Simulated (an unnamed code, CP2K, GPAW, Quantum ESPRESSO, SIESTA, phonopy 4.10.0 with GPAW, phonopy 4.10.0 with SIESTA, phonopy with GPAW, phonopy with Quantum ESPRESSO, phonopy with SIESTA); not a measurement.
# KBeI3 (Pm-3m): frozen phonons in the unit cell, part 2 of 3

Is this structure of KBeI3 (Pm-3m) stable at the zone centre, and do the programs agree?

Quantum ESPRESSO 7.5; DFT LDA, scalar-relativistic, plane waves, JTH PAW pseudopotentials (first level; the others are named where they enter).

So far, highest optical zone-centre mode (no LO-TO term) (cm⁻¹): step 5 (force constants by phonopy, Quantum ESPRESSO LDA (own cell)) 87.0.

The structure was built from a prototype and need not be the compound's stable phase.

### Step 7. Forces on displaced atoms, GPAW LDA (own cell)

Level of this step: DFT LDA, scalar-relativistic, plane waves, GPAW PAW setups (GPAW).

The input, forces.py:

```python
import os
import numpy as np
from ase.io import read, write
from gpaw import GPAW, PW, FermiDirac
from glob import glob
from ase.parallel import parprint, world

def calculator(label):
    return GPAW(mode=PW(650), xc='LDA', kpts={'size': (8, 8, 8), 'gamma': True}, occupations=FermiDirac(0.1),
                convergence={'forces': 1e-4, 'density': 1e-7}, maxiter=200, txt=label + '.txt')

forces = []
for name in sorted(glob('POSCAR-*')):
    atoms = read(name, format='vasp')
    atoms.calc = calculator(name.replace('POSCAR', 'disp'))
    forces.append(atoms.get_forces())
    parprint(name, 'energy', round(atoms.get_potential_energy(), 6), 'eV  largest force', round(float(abs(forces[-1]).max()), 5), 'eV/A', flush=True)
if world.rank == 0:
    np.save('forces.npy', np.array(forces))
```

The input, POSCAR:

```
K  Be I 
 1.0000000000000000
     5.3415535999999966    0.0000000000000000    0.0000000000000000
     0.0000000000000000    5.3415535999999966    0.0000000000000000
     0.0000000000000000    0.0000000000000000    5.3415535999999966
 K   Be  I  
   1   1   3
Direct
  0.0000000000000000  0.0000000000000000  0.0000000000000000
  0.5000000000000000  0.5000000000000000  0.5000000000000000
  0.5000000000000000  0.5000000000000000  0.0000000000000000
  0.5000000000000000  0.0000000000000000  0.5000000000000000
  0.0000000000000000  0.5000000000000000  0.5000000000000000
```

The input, displace.py:

```python
import phonopy
from phonopy.interface.calculator import read_crystal_structure, write_supercells_with_displacements

cell, info = read_crystal_structure('POSCAR', interface_mode='vasp')
ph = phonopy.Phonopy(cell, supercell_matrix=[1, 1, 1], primitive_matrix='P')
ph.generate_displacements(distance=0.02)
write_supercells_with_displacements('vasp', ph.supercell, ph.supercells_with_displacements)
ph.save('phonopy_disp.yaml')
print(len(ph.supercells_with_displacements), 'displaced supercells of', len(ph.supercell), 'atoms')
```

The run is started by

```
> python displace.py
> mpirun -n 4 gpaw python forces.py
```

Log:

```text
POSCAR-001 energy -14.820025 eV  largest force 0.007 eV/A
POSCAR-002 energy -14.82053 eV  largest force 0.04274 eV/A
POSCAR-003 energy -14.819868 eV  largest force 0.02249 eV/A
```

Worked out from the results:

| Property | Result |
| --- | --- |
| net force left over, by displaced cell | 1.00e-5, 0, 1.00e-5 eV/Å |

The largest force components lie between 0.007 and 0.043 eV/Å. The forces are taken at 650 eV, well under the cutoff of the relaxation, so they carry a larger basis error.

### Step 8. Force constants by phonopy, GPAW LDA (own cell)

The input, phonons.py:

```python
import numpy as np
import phonopy

ph = phonopy.load('phonopy_disp.yaml', produce_fc=False, is_nac=False)
f = np.load('forces.npy')
ph.forces = f - f.mean(axis=1, keepdims=True)
ph.produce_force_constants()
ph.symmetrize_force_constants()
ph.run_qpoints([[0, 0, 0]])
print('THz', np.round(ph.qpoints.frequencies[0], 3))
ph.set_irreps([0, 0, 0], degeneracy_tolerance=0.05)
ph.show_irreps()
```

The run is started by

```
> python phonons.py
```

Log:

```text
THz [-7.732 -7.732 -7.732 -0.    -0.     0.     1.071  1.071  1.071  1.541
  1.541  1.541  2.623  2.623  2.623]

-------------------------------
  Irreducible representations
-------------------------------
q-point: [0. 0. 0.]
Point group: m-3m
Point group at q-point: m-3m

Original rotation matrices:

     1         2         3         4         5         6
 --------  --------  --------  --------  --------  --------
  1  0  0  -1  0  0   0 -1  0   0  1  0  -1  0  0   1  0  0
  0  1  0   0 -1  0   1  0  0  -1  0  0   0 -1  0   0  1  0
  0  0  1   0  0 -1   0  0  1   0  0 -1   0  0  1   0  0 -1

     7         8         9        10        11        12
 --------  --------  --------  --------  --------  --------
  0  1  0   0 -1  0   1  0  0  -1  0  0   0 -1  0   0  1  0
 -1  0  0   1  0  0   0 -1  0   0  1  0  -1  0  0   1  0  0
  0  0  1   0  0 -1   0  0 -1   0  0  1   0  0 -1   0  0  1

    13        14        15        16        17        18
 --------  --------  --------  --------  --------  --------
 -1  0  0   1  0  0   0  1  0   0 -1  0   0  0  1   0  0 -1
  0  1  0   0 -1  0   1  0  0  -1  0  0   1  0  0  -1  0  0
  0  0 -1   0  0  1   0  0 -1   0  0  1   0  1  0   0 -1  0

    19        20        21        22        23        24
 --------  --------  --------  --------  --------  --------
  0  0  1   0  0 -1   0  0  1   0  0 -1   0  0  1   0  0 -1
  0 -1  0   0  1  0  -1  0  0   1  0  0   0  1  0   0 -1  0
  1  0  0  -1  0  0   0 -1  0   0  1  0  -1  0  0   1  0  0

    25        26        27        28        29        30
 --------  --------  --------  --------  --------  --------
  0  0 -1   0  0  1   0  0 -1   0  0  1   0  0 -1   0  0  1
  1  0  0  -1  0  0   0 -1  0   0  1  0  -1  0  0   1  0  0
  0 -1  0   0  1  0  -1  0  0   1  0  0   0  1  0   0 -1  0

    31        32        33        34        35        36
 --------  --------  --------  --------  --------  --------
  0  0 -1   0  0  1   0  1  0   0 -1  0   1  0  0  -1  0  0
[...]
37        38        39        40        41        42
 --------  --------  --------  --------  --------  --------
[...]
43        44        45        46        47        48
 --------  --------  --------  --------  --------  --------
[...]
Transformation matrix:

 1.000  0.000  0.000
 0.000  1.000  0.000
 0.000  0.000  1.000

Rotation matrices after transformation matrix:

     E         i        C4        S4       C4^2       sgh
 --------  --------  --------  --------  --------  --------
[...]
C4        S4       C4^2       sgh       C2        sgd
 --------  --------  --------  --------  --------  --------
[...]
C4^2       sgh       C2        sgd       C3        S6
 --------  --------  --------  --------  --------  --------
[...]
C2        sgd       C3        S6        C4        S4
 --------  --------  --------  --------  --------  --------
[...]
C3        S6        C2        sgd       C3        S6
 --------  --------  --------  --------  --------  --------
[...]
C4        S4        C3        S6        C4        S4
 --------  --------  --------  --------  --------  --------
[...]
0  1  0   0 -1  0   0  0  1   0  0 -1   0  0  1   0  0 -1
  1  0  0  -1  0  0   1  0  0  -1  0  0   0 -1  0   0  1  0

    C3        S6        C2        sgd       C3        S6
 --------  --------  --------  --------  --------  --------
  0 -1  0   0  1  0  -1  0  0   1  0  0   0 -1  0   0  1  0
  0  0  1   0  0 -1   0  0  1   0  0 -1   0  0 -1   0  0  1
 -1  0  0   1  0  0   0  1  0   0 -1  0   1  0  0  -1  0  0

    C2        sgd       C3        S6        C4        S4
 --------  --------  --------  --------  --------  --------
 -1  0  0   1  0  0   0  1  0   0 -1  0   1  0  0  -1  0  0
  0  0 -1   0  0  1   0  0 -1   0  0  1   0  0 -1   0  0  1
  0 -1  0   0  1  0  -1  0  0   1  0  0   0  1  0   0 -1  0

Character table:

  1 (  -7.732): T1u
    ( 3,   0.0) ( 3, 180.0) ( 1,   0.0) ( 1, 180.0) ( 1, 180.0) ( 1,   0.0)
    ( 1,   0.0) ( 1, 180.0) ( 1, 180.0) ( 1,   0.0) ( 1, 180.0) ( 1,   0.0)
    ( 1, 180.0) ( 1,   0.0) ( 1, 180.0) ( 1,   0.0) ( 0,   0.0) ( 0,   0.0)
    ( 1, 180.0) ( 1,   0.0) ( 0,   0.0) ( 0,   0.0) ( 1,   0.0) ( 1, 180.0)
    ( 0,   0.0) ( 0,   0.0) ( 1, 180.0) ( 1,   0.0) ( 0,   0.0) ( 0,   0.0)
    ( 1,   0.0) ( 1, 180.0) ( 0,   0.0) ( 0,   0.0) ( 1,   0.0) ( 1, 180.0)
    ( 0,   0.0) ( 0,   0.0) ( 1, 180.0) ( 1,   0.0) ( 0,   0.0) ( 0,   0.0)
    ( 1, 180.0) ( 1,   0.0) ( 0,   0.0) ( 0,   0.0) ( 1,   0.0) ( 1, 180.0)

  4 (  -0.000): T1u
    ( 3,   0.0) ( 3, 180.0) ( 1,   0.0) ( 1, 180.0) ( 1, 180.0) ( 1,   0.0)
    ( 1,   0.0) ( 1, 180.0) ( 1, 180.0) ( 1,   0.0) ( 1, 180.0) ( 1,   0.0)
    ( 1, 180.0) ( 1,   0.0) ( 1, 180.0) ( 1,   0.0) ( 0,   0.0) ( 0,   0.0)
    ( 1, 180.0) ( 1,   0.0) ( 0,   0.0) ( 0,   0.0) ( 1,   0.0) ( 1, 180.0)
    ( 0,   0.0) ( 0,   0.0) ( 1, 180.0) ( 1,   0.0) ( 0,   0.0) ( 0,   0.0)
    ( 1,   0.0) ( 1, 180.0) ( 0,   0.0) ( 0,   0.0) ( 1,   0.0) ( 1, 180.0)
    ( 0,   0.0) ( 0,   0.0) ( 1, 180.0) ( 1,   0.0) ( 0,   0.0) ( 0,   0.0)
    ( 1, 180.0) ( 1,   0.0) ( 0,   0.0) ( 0,   0.0) ( 1,   0.0) ( 1, 180.0)

  7 (   1.071): T2u
[...]
10 (   1.541): T1u
[...]
13 (   2.623): T1u
    ( 3,   0.0) ( 3, 180.0) ( 1,   0.0) ( 1, 180.0) ( 1, 180.0) ( 1,   0.0)
    ( 1,   0.0) ( 1, 180.0) ( 1, 180.0) ( 1,   0.0) ( 1, 180.0) ( 1,   0.0)
    ( 1, 180.0) ( 1,   0.0) ( 1, 180.0) ( 1,   0.0) ( 0,   0.0) ( 0,   0.0)
    ( 1, 180.0) ( 1,   0.0) ( 0,   0.0) ( 0,   0.0) ( 1,   0.0) ( 1, 180.0)
    ( 0,   0.0) ( 0,   0.0) ( 1, 180.0) ( 1,   0.0) ( 0,   0.0) ( 0,   0.0)
    ( 1,   0.0) ( 1, 180.0) ( 0,   0.0) ( 0,   0.0) ( 1,   0.0) ( 1, 180.0)
    ( 0,   0.0) ( 0,   0.0) ( 1, 180.0) ( 1,   0.0) ( 0,   0.0) ( 0,   0.0)
    ( 1, 180.0) ( 1,   0.0) ( 0,   0.0) ( 0,   0.0) ( 1,   0.0) ( 1, 180.0)
```

Numbers from this step:

- highest optical zone-centre mode (no LO-TO term): 87.49 cm⁻¹
- lowest optical zone-centre mode: -257.9 cm⁻¹

No LO-TO term; unit eigenvectors of the mass-weighted matrix. Modes at Γ, with each element's share of the kinetic energy (negative means imaginary):

```
mode  frequency (cm⁻¹)  symmetry  K %  Be %  I %
   1            -257.9       T1u    0    97    3
   2            -257.9       T1u    0    97    3
   3            -257.9       T1u    0    97    3
   4               0.0       T1u    9     2   89
   5               0.0       T1u    9     2   89
   6               0.0       T1u    9     2   89
   7              35.7       T2u    0     0  100
   8              35.7       T2u    0     0  100
   9              35.7       T2u    0     0  100
  10              51.4       T1u   90     0    9
  11              51.4       T1u   90     0    9
  12              51.4       T1u   90     0   10
  13              87.5       T1u    1     0   99
  14              87.5       T1u    1     0   99
  15              87.5       T1u    1     0   99
```

The highest optical mode goes from 87.0 cm⁻¹ in the first level to 87.5 cm⁻¹, in a cell 0.3 % larger.

### Step 9. Side by side: Quantum ESPRESSO LDA JTH PAW 50 (own cell) and GPAW LDA 650 (own cell)

Modes are matched by rank at each shared wavevector, so modes of unlike symmetry can be paired where their order differs.

Numbers from this step:

```
root-mean-square difference : 0.86 cm⁻¹
largest difference          : 1.64 cm⁻¹
```

Mode numbers are those of the first run; the acoustic modes at Γ are left out. Frequencies side by side, by row:

```
q (reciprocal lattice)  mode  Quantum ESPRESSO LDA JTH PAW 50 (own cell) (cm⁻¹)  GPAW LDA 650 (own cell) (cm⁻¹)
                 0 0 0     1                                             -257.8                          -257.9
                 0 0 0     2                                             -257.8                          -257.9
                 0 0 0     3                                             -257.8                          -257.9
                 0 0 0     7                                              35.55                           35.71
                 0 0 0     8                                              35.55                           35.71
                 0 0 0     9                                              35.55                           35.71
                 0 0 0    10                                              53.03                           51.39
                 0 0 0    11                                              53.03                           51.39
                 0 0 0    12                                              53.03                           51.39
                 0 0 0    13                                              87.04                           87.49
                 0 0 0    14                                              87.04                           87.49
                 0 0 0    15                                              87.04                           87.49
```

The largest difference on the solved modes is 1.64 cm⁻¹, 0.64 % of the first level's largest frequency in size.

### Step 10. Forces on displaced atoms, SIESTA LDA DZP

Strictly confined atomic orbitals (DZP) keep the basis small; forces then carry an error of the basis and a ripple from the real-space grid.

This step: DFT LDA, numerical atomic orbitals (DZP), PseudoDojo norm-conserving pseudopotentials converted to PSML (SIESTA 5.4.2).

The input, forces.py:

```python
import os
import numpy as np
from ase.io import read, write
from ase.units import Rydberg
from ase.calculators.siesta import Siesta
from ase.calculators.siesta.parameters import Species
from glob import glob

def calculator(label):
    return Siesta(label='siesta', directory=label, command='mpirun -n 4 siesta < PREFIX.fdf > PREFIX.out', xc='PW92', basis_set='DZP',
                  energy_shift=0.002 * Rydberg, mesh_cutoff=800 * Rydberg, spin='non-polarized', pseudo_path=os.path.abspath('pseudo'), symlink_pseudos=True,
                  species=[Species(symbol=e, basis_set='DZP', pseudopotential=e + '.psml') for e in ['K', 'Be', 'I']],
                  fdf_arguments={'kgrid.MonkhorstPack': ['8 0 0 0.0', '0 8 0 0.0', '0 0 8 0.0'], 'SCF.DM.Tolerance': 1e-6, 'MaxSCFIterations': 200, 'SCF.MustConverge': True,
                                 'ElectronicTemperature': '0.1 eV', 'SCF.Mixer.Weight': 0.2, 'SCF.Mixer.History': 8, 'Diag.ParallelOverK': True, 'PAO.Polarization.NonPerturbative': True,
                                 'Grid.CellSampling': ['0.5 0.5 0.0', '0.5 0.0 0.5', '0.0 0.5 0.5']})

forces = []
for name in sorted(glob('POSCAR-*')):
    atoms = read(name, format='vasp')
    atoms.calc = calculator(name.replace('POSCAR', 'disp'))
    forces.append(atoms.get_forces())
    print(name, 'energy', round(atoms.get_potential_energy(), 6), 'eV  largest force', round(float(abs(forces[-1]).max()), 5), 'eV/A', flush=True)
np.save('forces.npy', np.array(forces))
```

The input, POSCAR:

```
K  Be I 
 1.0000000000000000
     5.3366519999999982    0.0000000000000000    0.0000000000000000
     0.0000000000000000    5.3366519999999982    0.0000000000000000
     0.0000000000000000    0.0000000000000000    5.3366519999999982
 K   Be  I  
   1   1   3
Direct
  0.0000000000000000  0.0000000000000000  0.0000000000000000
  0.5000000000000000  0.5000000000000000  0.5000000000000000
  0.5000000000000000  0.5000000000000000  0.0000000000000000
  0.5000000000000000  0.0000000000000000  0.5000000000000000
  0.0000000000000000  0.5000000000000000  0.5000000000000000
```

displace.py is that of step 7.

The run is started by

```
> python displace.py
> python forces.py
```

Log:

```text
POSCAR-001 energy -2254.807415 eV  largest force 0.0147 eV/A
POSCAR-002 energy -2254.807985 eV  largest force 0.04141 eV/A
POSCAR-003 energy -2254.807292 eV  largest force 0.02629 eV/A
```

Worked out from the results:

```yaml
net_force_left_over_by_displaced_cell: 0, 2.00e-5, 1.00e-5 eV/Å
```

The largest force components lie between 0.015 and 0.041 eV/Å.

### Step 11. Force constants by phonopy, SIESTA LDA DZP

phonons.py is that of step 8.

The run is started by

```
> python phonons.py
```

Log:

```text
THz [-7.612 -7.612 -7.612 -0.     0.     0.     1.3    1.3    1.3    2.178
  2.178  2.178  2.841  2.841  2.841]

-------------------------------
  Irreducible representations
-------------------------------
q-point: [0. 0. 0.]
Point group: m-3m
Point group at q-point: m-3m

Original rotation matrices:

     1         2         3         4         5         6
 --------  --------  --------  --------  --------  --------
  1  0  0  -1  0  0   0 -1  0   0  1  0  -1  0  0   1  0  0
  0  1  0   0 -1  0   1  0  0  -1  0  0   0 -1  0   0  1  0
  0  0  1   0  0 -1   0  0  1   0  0 -1   0  0  1   0  0 -1

     7         8         9        10        11        12
 --------  --------  --------  --------  --------  --------
[...]
13        14        15        16        17        18
 --------  --------  --------  --------  --------  --------
[...]
37        38        39        40        41        42
[...]
43        44        45        46        47        48
[...]
Transformation matrix:

 1.000  0.000  0.000
 0.000  1.000  0.000
[...]
C2        sgd       C3        S6        C4        S4
[...]
C3        S6        C2        sgd       C3        S6
[...]
C4        S4        C3        S6        C4        S4
[...]
C3        S6        C2        sgd       C3        S6
 --------  --------  --------  --------  --------  --------
[...]
C2        sgd       C3        S6        C4        S4
 --------  --------  --------  --------  --------  --------
[...]
0  0 -1   0  0  1   0  0 -1   0  0  1   0  0 -1   0  0  1
  0 -1  0   0  1  0  -1  0  0   1  0  0   0  1  0   0 -1  0

Character table:

  1 (  -7.612): T1u
    ( 3,   0.0) ( 3, 180.0) ( 1,   0.0) ( 1, 180.0) ( 1, 180.0) ( 1,   0.0)
    ( 1,   0.0) ( 1, 180.0) ( 1, 180.0) ( 1,   0.0) ( 1, 180.0) ( 1,   0.0)
    ( 1, 180.0) ( 1,   0.0) ( 1, 180.0) ( 1,   0.0) ( 0,   0.0) ( 0,   0.0)
[...]
4 (  -0.000): T1u
[...]
7 (   1.300): T2u
[...]
10 (   2.178): T1u
[...]
13 (   2.841): T1u
[...]
( 0,   0.0) ( 0,   0.0) ( 1, 180.0) ( 1,   0.0) ( 0,   0.0) ( 0,   0.0)
    ( 1, 180.0) ( 1,   0.0) ( 0,   0.0) ( 0,   0.0) ( 1,   0.0) ( 1, 180.0)
```

Worked out from the results:

```yaml
highest_optical_zone_centre_mode_no_lo_to_term: 94.76 cm⁻¹
lowest_optical_zone_centre_mode: -253.9 cm⁻¹
```

No LO-TO term; unit eigenvectors of the mass-weighted matrix. The modes at Γ (shares of kinetic energy by element, %) (negative means imaginary):

```
mode  frequency (cm⁻¹)  symmetry  K %  Be %  I %
   1            -253.9       T1u    0    97    3
   2            -253.9       T1u    0    97    3
   3            -253.9       T1u    0    97    3
   4               0.0       T1u    9     2   89
   5               0.0       T1u    9     2   89
   6               0.0       T1u    9     2   89
   7              43.4       T2u    0     0  100
   8              43.4       T2u    0     0  100
   9              43.4       T2u    0     0  100
  10              72.7       T1u   82     0   17
  11              72.7       T1u   82     0   17
  12              72.7       T1u   82     0   17
  13              94.8       T1u    9     0   91
  14              94.8       T1u    9     0   91
  15              94.8       T1u    9     0   91
```

Displacements in mode 2 (-253.9 cm⁻¹), the largest set to 1:
```
K1   0.00  0.00  0.00
Be2  0.00 -0.21  1.00
I3   0.00  0.00 -0.04
I4   0.00  0.01 -0.01
I5   0.00  0.00 -0.01
```

Displacements in mode 12 (72.7 cm⁻¹), the largest set to 1:
```
K1   0.00  1.00  0.15
Be2  0.00 -0.15 -0.02
I3   0.00 -0.02 -0.04
I4   0.00 -0.25  0.00
I5   0.00 -0.02  0.00
```

The highest optical mode goes from 87 cm⁻¹ in the first level to 95 cm⁻¹ in the same cell.

### Step 12. The two compared: Quantum ESPRESSO LDA JTH PAW 50 (own cell) and SIESTA LDA DZP

Numbers from this step:

- root-mean-square difference: 11.42 cm⁻¹
- largest difference: 19.63 cm⁻¹

[end of part 2 of 3]

[Host names and launcher messages were left out of these logs when they were recorded.]

[Logs are printed without paths, hosts, clocks, repeated set-up lines and the standing remarks that a program may print on its own settings, such as how far it seeks lower states.]

[Hosts, paths, dates, database ids (printed as entryN), source tags and the programs' standing remarks are cut or masked in the printed files.]
